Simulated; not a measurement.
# 1T-SnSSe bilayer (like faces together) in a perpendicular field, part 3 of 3

Aim: how the 1T-SnSSe bilayer (like faces together) screens a field along its normal, and what the field does to its bands. A positive field points along +c.

Plane-wave DFT, PBE-D3(BJ), built-in PAW (the session's first sound run).

So far, gap along the path (eV): step 3 (single point, field 0) 0.827; step 5 (field -0.1 V/Å) 0.762; step 6 (field 0.2 V/Å) 0.790; step 7 (field -0.2 V/Å) 0.691; step 8 (field 0.35 V/Å) 0.701.

## (10) With spin-orbit coupling

This step: plane-wave DFT, PBE, fully relativistic PAW with spin-orbit coupling.

Heavy atoms split their bands by spin-orbit coupling, so this run uses fully relativistic files and two-component states.

The input, input.yaml:

```yaml
crystal:
  lattice:
    - [3.7492781679, 0.0, 0.0]
    - [-1.874639084, 3.2469701393, 0.0]
    - [0.0, 0.0, 26.9548025151]
  atoms:
    - { symbol: Se, position: [0.6666666667, 0.3333333333, 0.3338922626] }
    - { symbol: Sn, position: [0.0, 0.0, 0.3939609509] }
    - { symbol: S, position: [0.3333333333, 0.6666666667, 0.4480828569] }
    - { symbol: Se, position: [0.0, 0.0, 0.6661077374] }
    - { symbol: Sn, position: [0.3333333333, 0.6666666667, 0.6061044216] }
    - { symbol: S, position: [0.6666666667, 0.3333333333, 0.5519388429] }
kpoints:
  mp_grid: { grid: [12, 12, 1] }
  band_path:
    path: [[0, 0, 0], [0.5, 0, 0], [0.33333333, 0.33333333, 0], [0, 0, 0]]
    npoints: 16
hamiltonian:
  xc: pbe
  pseudopotentials: { kind: paw_fr }
magnetization:
  noncollinear: true
  spin_orbit: true
scf:
  occupations: { method: fermi_dirac, width: 0.02585 }
  convergence: { dr2_threshold: 1.0e-09 }
efield:
  axis: 3
  dipole_correction: true
  ramp_position: 0.97
  ramp_width: 0.06
  amplitude: 0
output:
  write_potential: true
  write_density: true
  volumetric_format: npy
```

On the command line:

```console
$ dft run input.yaml --threads 4 --pin off --max-ram 6144MiB --backend cpu --events-out ev --progress --plain --runs-dir out
```

Numbers of over 12 decimals in the logs are rounded to 6 here.

Output:

```text
[...]
non-collinear run that drives no moment, with spin-orbit: no starting moment large enough to seed its density (crystal.atoms[].spin), no starting occupations that ask for one, no magnetisation constraint and no magnetic field, so the semilocal B_xc is pinned to zero
Crystal: 6 atoms, lattice volume = 328.142 Å³
Basis set: ecut = 420 eV, 6427 PW (Γ)
Bands: 88, of which v1, the nominal top of the filled ones, is band 72 counted from 1 (71 counted from 0)
Symmetry: 6 space group operations + 6 with time reversal
[...]
k-points: 19 of 144 (time reversal used)
Projection manifold: j_resolved (fully-relativistic pseudo-atomic orbitals)
[...]
SCF iter   1: F=—  HF=-24798.111349 eV  |F-HF|=—  |Δ(HF+E_count)|=         —  Δρ=2.46e-2  dr2=2.91e0  dr2_m=0.00e0 (ungated)  ethr=3.10e-3  |M|=0.00e0 ∫|m|=0.00e0 μB  |m|>n=0.0e0 m-floor=0.0e0 τ_xc=0.0e0  β_m=0.30  p=-0.000 e·Å  D=-2.84e-10 V/Å  ΔV_dip=0.00 eV  dr2_dipole=2.84e-5  V_vac-E_F(+/−)=6.11/6.11 eV  ⟨swp⟩=9.1  Hψ=9081  notcnv=0  defer=25
[...]
spin=Noncollinear: Resta preconditioning applied to the charge; magnetization (m_x, m_y, m_z) channels mix plain (no charge-response kernel on spin).
SCF iter   2: F=—  HF=-24797.471070 eV  |F-HF|=—  |Δ(HF+E_count)|=   6.40e-1  Δρ=1.52e-2  dr2=8.01e-1  dr2_m=0.00e0 (ungated)  ethr=3.10e-3  |M|=0.00e0 ∫|m|=0.00e0 μB  |m|>n=0.0e0 m-floor=0.0e0 τ_xc=0.0e0  β_m=0.44  p=0.002 e·Å  D=8.66e-4 V/Å  ΔV_dip=-0.02 eV  dr2_dipole=1.32e-7  V_vac-E_F(+/−)=5.88/5.90 eV  ⟨swp⟩=2.1  Hψ=2028  notcnv=0  defer=216
[...]
SCF iter  13: F=-24797.335558 eV  HF=-24797.335558 eV  |F-HF|=2.55e-11  |Δ(HF+E_count)|=  7.13e-10  Δρ=1.29e-7  dr2=8.19e-11  dr2_m=0.00e0 (ungated)  ethr=1.39e-12  |M|=0.00e0 ∫|m|=0.00e0 μB  |m|>n=0.0e0 m-floor=0.0e0 τ_xc=0.0e0  p=0.003 e·Å  D=1.39e-3 V/Å  ΔV_dip=-0.04 eV  dr2_dipole=4.84e-13  V_vac-E_F(+/−)=5.48/5.51 eV  ⟨swp⟩=12.6  Hψ=6632  notcnv=0
SCF 1 converged in 13 iterations: F = -24797.335558 eV  dr2 = 8.19e-11
[...]
SCF converged after 13 iterations
Magnetization: |M| = 0.0000 μB,  M = (+0.0000, +0.0000, +0.0000) μB
Absolute magnetization: 0.0000 μB (∫|m|)
  site 0: m = (+0.0000, +0.0000, +0.0000) μB, |m| = 0.0000 μB  (R = 1.12 Å)
  site 1: m = (+0.0000, +0.0000, +0.0000) μB, |m| = 0.0000 μB  (R = 1.08 Å)
  site 2: m = (+0.0000, +0.0000, +0.0000) μB, |m| = 0.0000 μB  (R = 1.08 Å)
  site 3: m = (+0.0000, +0.0000, +0.0000) μB, |m| = 0.0000 μB  (R = 1.11 Å)
  site 4: m = (+0.0000, +0.0000, +0.0000) μB, |m| = 0.0000 μB  (R = 1.08 Å)
  site 5: m = (+0.0000, +0.0000, +0.0000) μB, |m| = 0.0000 μB  (R = 1.08 Å)
Free energy (F): -24797.335558 eV
[...]
Internal energy: -24797.335558 eV  (E = F + TS)
E sigma→0 (E₀):  -24797.335558 eV
Entropy (-TS):   -0.000000 eV (-0.000 meV/atom)
Fermi energy:    0.443959 eV
Dipole field:    D = 0.001389 V/Å  (p = 0.002518 e·Å, saw-weighted, corrected)
Work function:   Φ+ = 5.4757 eV   Φ− = 5.5132 eV
[...]
--- Band table (eV; the first three rows and the last of 19) ---
  k-point 0: bands = [... 68 lower, 0.0636, 0.0636, 0.1083, 0.1083, 1.4793, 1.4793, 2.1615, 2.1615, ... 12 higher]
  k-point 1: bands = [... 68 lower, -0.0667, -0.0625, -0.0156, -0.0100, 1.8839, 1.8851, 2.3087, 2.3103, ... 12 higher]
  k-point 2: bands = [... 68 lower, -0.1727, -0.1698, -0.0865, -0.0855, 2.2061, 2.2226, 2.3208, 2.3379, ... 12 higher]
  k-point 18: bands = [... 68 lower, -0.9827, -0.9807, -0.7142, -0.6997, 1.8976, 1.9287, 1.9711, 2.0030, ... 12 higher]
```

It took 68 s on 4 threads of Intel Xeon Platinum 8559C (Emerald Rapids), shared host; peak memory 3 GiB.

This step gave:

```yaml
dipole_along_the_normal: 0.002518 e·Å
gap_along_the_path: 0.6943 eV
smallest_direct_gap_along_the_path: 1.211 eV
step_between_the_vacuum_levels: -0.03743 eV
ionisation_energy_upper_face: 5.811 eV
electron_affinity_upper_face: 5.117 eV
ionisation_energy_lower_face: 5.849 eV
gap_the_smaller_of_path_and_mesh: 0.6943 eV
```

The electronic bands at the labelled points (eV, zero at the Fermi level of the run, which the smearing sets inside the gap):

```tsv
point	band 69	band 70	band 71	band 72	band 73	band 74	band 75	band 76
Γ	-0.38	-0.38	-0.34	-0.34	1.04	1.04	1.72	1.72
halfway	-0.76	-0.75	-0.63	-0.63	1.35	1.37	1.57	1.59
M	-1.03	-1.03	-0.85	-0.85	0.36	0.36	0.61	0.61
halfway	-1.29	-1.28	-1.14	-1.08	1.14	1.19	1.24	1.30
K	-1.43	-1.42	-1.16	-1.14	1.45	1.48	1.53	1.56
halfway	-1.25	-1.24	-0.75	-0.69	1.65	1.71	1.85	1.90
Γ	-0.38	-0.38	-0.34	-0.34	1.04	1.04	1.72	1.72
```

The gap is 0.69 eV, with the valence edge 5.81 eV and the conduction edge 5.12 eV under the upper vacuum level.

## (11) With spin-orbit coupling, field 0.2 V/Å

The same in a field along the normal.

Changes to input.yaml since step 10:

```diff
@@ -14,5 +14,3 @@
   mp_grid: { grid: [12, 12, 1] }
-  band_path:
-    path: [[0, 0, 0], [0.5, 0, 0], [0.33333333, 0.33333333, 0], [0, 0, 0]]
-    npoints: 16
+  band_path: { path: [[0, 0, 0], [0.12, 0, 0]], npoints: 24 }
 hamiltonian:
@@ -31,3 +29,3 @@
   ramp_width: 0.06
-  amplitude: 0
+  amplitude: 0.2
 output:
```

Output:

```text
[...]
Crystal: 6 atoms, lattice volume = 328.142 Å³
Basis set: ecut = 420 eV, 6427 PW (Γ)
Bands: 88, of which v1, the nominal top of the filled ones, is band 72 counted from 1 (71 counted from 0)
Symmetry: 6 space group operations + 6 with time reversal
[...]
k-points: 19 of 144 (time reversal used)
[...]
k-point 1: bands = [... 68 lower, -0.1110, -0.1052, 0.0238, 0.0319, 1.8630, 1.8783, 2.3100, 2.3274, ... 12 higher]
  k-point 2: bands = [... 68 lower, -0.2062, -0.2013, -0.0591, -0.0534, 2.1712, 2.2035, 2.3370, 2.3684, ... 12 higher]
  k-point 18: bands = [... 68 lower, -0.9048, -0.8937, -0.7412, -0.7262, 1.8171, 1.8858, 2.0101, 2.0807, ... 12 higher]
[key lines of the parts left out:]
SCF converged after 15 iterations
Magnetization: |M| = 0.0000 μB,  M = (+0.0000, +0.0000, +0.0000) μB
Free energy (F): -24797.349943 eV
Fermi energy:    0.467816 eV
Dipole field:    D = 0.077947 V/Å  (p = 0.141351 e·Å, saw-weighted, corrected)
```

Run time: 56 s. Hardware: 4 threads; peak memory 3 GiB; 3.7 min of CPU time.

This step gave:

| Property | Result |
| --- | --- |
| dipole along the normal | 0.1414 e·Å |
| gap along the path | 1.315 eV |
| smallest direct gap along the path | 1.315 eV |
| gap, the smaller of path and mesh | 0.6566 eV |

The dipole is 0.141 e·Å, and the gap 0.657 eV.

## (12) Spin splitting near the zone centre

This step: plane-wave DFT, PBE, fully relativistic PAW with spin-orbit coupling; spin splitting near the zone centre.

Levels that meet at the zone centre are followed outwards; a split that grows in proportion to k gives the Rashba parameter as ΔE/2k.

This step gave:

* largest split over 2k that stays linear in k: 0.2446 eV Å

Groups of levels that meet at the zone centre and whose split, tested at two k, grows in proportion to k or stays under 1 meV; groups that fail this test are left out. Spin splitting, by row:

```tsv
level at the first point (eV from the Fermi level)	states	split at k = 0.029 1/A (eV)	split over 2k (eV Å)
-2.256	2	2.00e-4	0
-1.648	2	0.0142	0.2446
-1.503	2	0.0135	0.2326
-1.202	2	0.0026	0.04479
-0.7236	2	0.0047	0.08096
-0.5827	2	0.007	0.1206
1	2	0.0026	0.04479
1.7	2	0.0033	0.05685
```

## (13) Varying the input

This step: plane-wave DFT, PBE-D3(BJ), built-in PAW.

A run with a changed input: it repeats the earlier run at 0.1 V/Å with efield.dipole_correction from true to false and efield.ramp_width from 0.06 to 0.04.

input.yaml, the sections that differ from step 11:

```yaml
kpoints:
  mp_grid: { grid: [12, 12, 1] }
  band_path:
    path: [[0, 0, 0], [0.5, 0, 0], [0.33333333, 0.33333333, 0], [0, 0, 0]]
    npoints: 16
hamiltonian:
  xc: pbe
  dispersion: d3bj
scf:
  occupations: { method: fermi_dirac, width: 0.02585 }
  convergence: { dr2_threshold: 1.0e-10 }
efield:
  axis: 3
  dipole_correction: false
  ramp_position: 0.97
  ramp_width: 0.04
  amplitude: 0.1
# crystal, output: as in step 11
# magnetization: removed
```

Output:

```text
[...]
Crystal: 6 atoms, lattice volume = 328.142 Å³
Basis set: ecut = 420 eV, 6427 PW (Γ)
Bands: 44, of which v1, the nominal top of the filled ones, is band 36 counted from 1 (35 counted from 0)
Symmetry: 6 space group operations
[...]
k-points: 19 of 144 (time reversal used)
[...]
SCF iter   1: F=—  HF=-24794.501684 eV  |F-HF|=—  |Δ(HF+E_count)|=         —  Δρ=2.76e-3  dr2=3.37e-1  ethr=1.77e-3  p=-0.001 e·Å  V_vac-E_F(+/−)=6.47/4.00 eV  ⟨swp⟩=10.2  Hψ=4012  notcnv=0  defer=2
[...]
SCF iter  12: F=-24794.460218 eV  HF=-24794.460218 eV  |F-HF|=2.91e-11  |Δ(HF+E_count)|=  4.00e-11  Δρ=5.48e-8  dr2=4.22e-11  ethr=1.00e-12  p=0.116 e·Å  V_vac-E_F(+/−)=6.64/4.32 eV  ⟨swp⟩=1.8  Hψ=1835  notcnv=0
SCF 1 converged in 12 iterations: F = -24794.460218 eV  dr2 = 4.22e-11
[...]
SCF converged after 12 iterations
Free energy (F): -24794.460218 eV
[...]
Internal energy: -24794.460218 eV  (E = F + TS)
E sigma→0 (E₀):  -24794.460218 eV
Fermi energy:    0.433723 eV
Dipole field:    D = 0.064237 V/Å  (p = 0.116490 e·Å, saw-weighted)
Work function:   not extracted (applied field tilts the vacuum); planar V_es + V_field profile in the machine report
[...]
--- Band table (eV; the first three rows and the last of 19) ---
  k-point 0: bands = [... 32 lower, -0.0836, -0.0836, 0.0215, 0.0215, 1.4855, 2.1836, 3.1959, 3.3446, ... 4 higher]
  k-point 1: bands = [... 32 lower, -0.4993, -0.4006, -0.0996, 0.0066, 1.8937, 2.3349, 3.6294, 3.7699, ... 4 higher]
  k-point 2: bands = [... 32 lower, -1.2164, -0.5084, -0.1778, -0.0559, 2.2233, 2.3649, 3.9701, 4.1805, ... 4 higher]
  k-point 18: bands = [... 32 lower, -1.3099, -1.1620, -0.8832, -0.7138, 1.8884, 2.0535, 5.1197, 5.2946, ... 4 higher]
```

Elapsed: 8.8 s, on 4 threads; peak memory 1 GiB.

```tsv
quantity	this run	earlier run	difference
dipole along the normal (e·Å)	0.1165	0.07190	0.045
gap along the path (eV)	0.8075	0.8358	-0.028
smallest direct gap along the path (eV)	1.218	1.227	-0.0090
```

With the dipole correction off, the periodic images add a field of their own to the typed one.

What moves beyond 0.01 in its unit (for the dipole 0.5 % and 5e-5 e·Å): dipole along the normal (+0.0446 e·Å) and gap along the path (-0.0283 eV).

These numbers are not those of the isolated slab.

## (14) The same run with other settings: efield.amplitude = 0.02

Another changed input: it repeats the earlier run at 0.1 V/Å with efield.amplitude from 0.1 to 0.02.

Changes to input.yaml since step 13:

```diff
@@ -25,6 +25,6 @@
   axis: 3
-  dipole_correction: false
+  dipole_correction: true
   ramp_position: 0.97
-  ramp_width: 0.04
-  amplitude: 0.1
+  ramp_width: 0.06
+  amplitude: 0.02
 output:
```

Output:

```text
[...]
Crystal: 6 atoms, lattice volume = 328.142 Å³
Basis set: ecut = 420 eV, 6427 PW (Γ)
Bands: 44, of which v1, the nominal top of the filled ones, is band 36 counted from 1 (35 counted from 0)
Symmetry: 6 space group operations
[...]
k-points: 19 of 144 (time reversal used)
[...]
SCF iter   1: F=—  HF=-24795.232692 eV  |F-HF|=—  |Δ(HF+E_count)|=         —  Δρ=2.46e-2  dr2=2.90e0  ethr=3.10e-3  p=0.015 e·Å  D=8.27e-3 V/Å  ΔV_dip=-0.22 eV  dr2_dipole=4.55e-7  V_vac-E_F(+/−)=6.30/6.03 eV  ⟨swp⟩=9.4  Hψ=3895  notcnv=0
[...]
SCF iter  14: F=-24794.454377 eV  HF=-24794.454377 eV  |F-HF|=2.55e-11  |Δ(HF+E_count)|=  2.18e-11  Δρ=4.20e-8  dr2=2.36e-11  ethr=1.00e-12  p=0.016 e·Å  D=9.04e-3 V/Å  ΔV_dip=-0.24 eV  dr2_dipole=6.73e-15  V_vac-E_F(+/−)=5.67/5.42 eV  ⟨swp⟩=1.7  Hψ=1812  notcnv=0
SCF 1 converged in 14 iterations: F = -24794.454377 eV  dr2 = 2.36e-11
[...]
SCF converged after 14 iterations
Free energy (F): -24794.454377 eV
[...]
Internal energy: -24794.454377 eV  (E = F + TS)
E sigma→0 (E₀):  -24794.454377 eV
Fermi energy:    0.389351 eV
Dipole field:    D = 0.009041 V/Å  (p = 0.016395 e·Å, saw-weighted, corrected)
Work function:   not extracted (applied field tilts the vacuum); planar V_es + V_field profile in the machine report
[...]
--- Band table (eV; the first three rows and the last of 19) ---
  k-point 0: bands = [... 32 lower, -0.0711, -0.0711, -0.0429, -0.0429, 1.4658, 2.1524, 3.1877, 3.3018, ... 4 higher]
  k-point 1: bands = [... 32 lower, -0.5048, -0.4512, -0.0920, -0.0529, 1.8760, 2.3019, 3.6220, 3.7264, ... 4 higher]
  k-point 2: bands = [... 32 lower, -1.2556, -0.5366, -0.1809, -0.1046, 2.2168, 2.3200, 3.9611, 4.1411, ... 4 higher]
  k-point 18: bands = [... 32 lower, -1.3438, -1.1380, -0.9743, -0.7180, 1.9197, 1.9705, 5.0765, 5.3334, ... 4 higher]
```

The job ended after 9 s (4 threads; peak memory 1 GiB; 35 s of CPU time).

This step gave:

| Item | Value |
| --- | --- |
| dipole along the normal | 0.01640 e·Å |
| gap along the path | 0.8383 eV |
| smallest direct gap along the path | 1.222 eV |
| gap, the smaller of path and mesh | 0.8383 eV |

The electronic bands at the labelled points (eV, zero at the Fermi level of the run, which the smearing sets inside the gap):

```tsv
point	band 33	band 34	band 35	band 36	band 37	band 38	band 39	band 40
Γ	-0.46	-0.46	-0.43	-0.43	1.08	1.76	2.80	2.91
halfway	-1.64	-0.96	-0.71	-0.59	1.42	1.63	3.74	3.98
M	-1.44	-1.16	-0.99	-0.82	0.41	0.66	3.68	3.81
halfway	-1.65	-1.46	-1.24	-1.07	1.22	1.31	4.58	4.76
K	-1.73	-1.53	-1.36	-1.11	1.53	1.58	4.69	4.94
halfway	-1.57	-1.46	-1.21	-0.67	1.74	1.92	4.43	4.46
Γ	-0.46	-0.46	-0.43	-0.43	1.08	1.76	2.80	2.91
```

```tsv
quantity	this run	earlier run	difference
dipole along the normal (e·Å)	0.01640	0.07190	-0.056
gap along the path (eV)	0.8383	0.8358	0.0025
smallest direct gap along the path (eV)	1.222	1.227	-0.0058
```

The applied field differs, and the slope found earlier predicts a dipole of 0.0164 e·Å; this run gives 0.0164 e·Å, in line with it.

## (15) Results

- gap without field: 0.827 eV
- ionisation energy, upper face: 5.96 eV
- electron affinity, upper face: 5.13 eV
- step between the vacuum levels: -0.0375 eV
- equivalent conductor thickness, atoms held: 10.3 Å
- largest split over 2k that stays linear in k at 0.2 V/Å: 0.245 eV Å

The induced dipole equals that of a perfect conductor 10.31 Å thick, while the outer atoms lie 8.95 Å apart; an out-of-plane ε follows only once a thickness t is chosen, by 1 − 1/ε = 10.31 Å / t. The two faces differ: the vacuum level above lies 0.04 eV lower than the one below. The gap goes from 0.83 eV to 0.70 eV at 0.35 V/Å. With the field reversed the gap is 0.69 eV at -0.2 V/Å. Semilocal functionals give gaps that are too small, and excitons are not included. The field series itself is without spin-orbit coupling.

[Logs are printed without paths, hosts, clocks, repeated set-up lines and the standing remarks that a program may print on its own settings, such as how far it seeks lower states.]

[Hosts, paths, dates, database ids (printed as entryN), source tags and the programs' standing remarks are cut or masked in the printed files.]

[Maps of the electrostatic potential energy from the program leave out the sawtooth potential of an applied field or a dipole correction, so their vacuum need not be flat; planar profiles and work functions include it.]
